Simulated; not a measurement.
```json
{"subject": "Na4SrIn: relaxing a made-up structure", "lattice_ang": [[-0.0, 4.6064, 4.6064], [4.6064, -0.0, 4.6064], [4.6064, 4.6064, -0.0]], "atoms": [["In", 0.25, 0.25, 0.25], ["Sr", 0.0, 0.0, 1.0], ["Na", 0.6234, 0.6234, 0.1298], ["Na", 0.6234, 0.1298, 0.6234], ["Na", 0.6234, 0.6234, 0.6234], ["Na", 0.1298, 0.6234, 0.6234]], "method": "DFT, r2SCAN, plane-wave PAW, files of the set soft_1, scalar-relativistic, no spin, cell and ions relaxed at zero pressure; PAW set soft_1 (and 1 further level or step)", "program": "unnamed code", "settings_of_one_run": "cutoff 500 eV, 5×5×5 k-mesh, Fermi-Dirac occupations, smearing width 0.05 eV, PAW set soft 1", "cost": "2 runs, 33 s in all on 4 threads of Arm Neoverse V1, shared host (the runs of this entry)", "notes": "Bands cross the Fermi level, so it is a metal or semimetal at this level. The electron count is odd, which forces that without spin polarisation or a larger cell.", "results": {"space_group_relaxed": "F-43m", "conventional_cell": "a = 9.213, b = 9.213, c = 9.213 Å; α = 90.0°, β = 90.0°, γ = 90.0°", "volume_per_atom": "32.58 Å³ (guess 30.86)"}}
```

[Logs are printed without paths, hosts, clocks, repeated set-up lines and the standing remarks that a program may print on its own settings, such as how far it seeks lower states.]

[Hosts, paths, dates, database ids (printed as entryN), source tags and the programs' standing remarks are cut or masked in the printed files.]
